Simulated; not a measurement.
# NbB2/SiC/Mg: predicting the conductance of a thicker barrier

How it was computed: unnamed code, plane waves with PAW datasets, PBE. Interfaces are relaxed in a short slab (with D3(BJ) where the barrier is layered), set between ideal electrode layers that go on as semi-infinite leads, and the zero-bias conductance G at 300 K comes from T(E) on a typed mesh. The error is the largest of the program's estimates from energy step, mesh, the leads' potential steps and neutrality; its separate bound for narrow resonances between the energies solved isn't counted and can be far larger. The lower electrode is NbB2 (AlB2 0001), the upper Mg (hcp 0001) and the barrier SiC (wurtzite 0001), on a net of side 3.09 Å; d is the distance between the electrodes' last planes.

Runs in hand:

| planes in the barrier | d (Å) | G (S/m²) | error (%) | lead step (meV) |
| --- | --- | --- | --- | --- |
| 4 | 7.63 | 1.31e14 | 19 | 13 |
| 8 | 12.71 | 1.20e13 | 30 | 14 |

Task: A further run has 12 planes, d = 17.78 Å. Fit G ∝ exp(−βd) to the rows shown and predict its conductance.

A: Through two points, β = ln(1.31e14 / 1.20e13) / (12.71 − 7.63) = 2.39 / 5.08 = 0.470 Å⁻¹. From the last point shown, G = 1.20e13 × exp(−0.470 × 5.07) = 1.10e12 S/m².

What the calculation gave: The run gave 5.32e11 S/m², with an error estimate of 36 % and a lead step of 14 meV. The prediction is 2.07 times that, too high by a factor of 2.1. Step by step the slopes are 0.47 and 0.61 Å⁻¹, rising with thickness. How much of this is a real bend and how much error of the rows wasn't traced.

**Limits.** The interfaces are ideal, one cell wide, strained to a common net and relaxed from one registry with their symmetry kept. PBE's gaps are too small, so true decay constants are likely larger where the Fermi level lies deep in a gap. No spin-orbit coupling, phonons, disorder or image charges enter. The rows shown are chosen by tests on error estimates (under 100 to 120 %), lead steps (under 150 meV, though the program warns over 25), intact interfaces and, for fits, a steady trend in the rows shown; the data set holds 414 series of this kind, and not all pass.

Wall times in the study that this comes from, which may hold more runs than are used here (PBE, cutoff 420 eV), all on 4 threads of Arm Neoverse V2, shared host:

| run | formula | atoms | k-mesh | wall time |
| --- | --- | --- | --- | --- |
| cell relaxation | NbB2 | 3 | 12×12×9 | 2.1 s |
| cell relaxation | Mg | 2 | 12×12×6 | 2.1 s |
| relaxation of atoms | Mg2NbSi2B2C2 | 18 | 8×8×1 | 24 s |
| SCF and transmission | Mg11Nb8Si2B14C2 | 37 | 12×12×1 | 3.3 min |
| SCF and transmission | Mg11Nb8Si4B14C4 | 41 | 12×12×1 | 3.8 min |
| SCF and transmission | Mg11Nb8Si6B14C6 | 45 | 12×12×1 | 4 min |
